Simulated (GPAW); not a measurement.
Entries from a set of simulations; values are calculated unless marked as measured.

```cif
data_ppd14
_symmetry_space_group_name_H-M 'P 1'
_symmetry_Int_Tables_number 1
_cell_length_a 9.0000
_cell_length_b 9.0000
_cell_length_c 35.2000
_cell_angle_alpha 90.000
_cell_angle_beta 90.000
_cell_angle_gamma 90.000
_cell_volume 2851.20
loop_
_atom_site_label
_atom_site_type_symbol
_atom_site_fract_x
_atom_site_fract_y
_atom_site_fract_z
_atom_site_occupancy
Pd1 Pd 0.50000 0.50000 0.03551 1
Pd2 Pd 0.50000 0.50000 0.10653 1
Pd3 Pd 0.50000 0.50000 0.17756 1
Pd4 Pd 0.50000 0.50000 0.24858 1
Pd5 Pd 0.50000 0.50000 0.31960 1
Pd6 Pd 0.50000 0.50000 0.39062 1
Pd7 Pd 0.50000 0.50000 0.46165 1
P8 P 0.70265 0.50000 0.50000 1
Pd9 Pd 0.50000 0.50000 0.53835 1
Pd10 Pd 0.50000 0.50000 0.60938 1
Pd11 Pd 0.50000 0.50000 0.68040 1
Pd12 Pd 0.50000 0.50000 0.75142 1
Pd13 Pd 0.50000 0.50000 0.82244 1
Pd14 Pd 0.50000 0.50000 0.89347 1
Pd15 Pd 0.50000 0.50000 0.96449 1
_calc_subject 'A Pd chain with a P atom bridging one bond: transmission at several levels'
_calc_method 'GPAW LCAO, PAW setups; Landauer transmission from Green's functions with principal layers (ASE), zero bias (and 1 further level or step)'
_calc_program 'GPAW 26.7.0'
_calc_settings_of_one_run 'DZP basis, PBE, grid spacing 0.2 Å, smearing width 0.1 eV, energies (-2, 2, 0.05) eV, broadening 0.0001 eV, 1×1×2 SCF mesh, 9 k-points along the leads, period 12.5 Å, temperature 500 K, bias (0.1, 0.2, 0.5, 1, 1.5, 2) V'
_calc_cost '6 runs, 45 min in all on 1 thread of Arm Neoverse N1, shared host (the runs of this entry)'
_calc_notes 'The geometry was built from estimated bond lengths and not relaxed, so the numbers describe this model structure. The run had no spin polarisation, so a magnetic state, which chains and small molecules with open shells often have, wasn’t tested. The currents use the zero-bias T(E) throughout, which holds only while the bias is small against the distance to the nearest feature. Within about eight thermal energies of the Fermi level ln T(E) bends sharply from one computed energy to the next, or the lead’s channel count changes, so the thermal averages, above all the thermopower, rest on an interpolation that may be rough.'
_calc_conductance '1.74 G₀'
_calc_transmission_at_the_fermi_level_mean_of_the_spins '1.84'
_calc_open_channels_of_the_lead_there '4'
```

[Logs are printed without paths, hosts, clocks, repeated set-up lines and the standing remarks that a program may print on its own settings, such as how far it seeks lower states.]

[Hosts, paths, dates, database ids (printed as entryN), source tags and the programs' standing remarks are cut or masked in the printed files.]
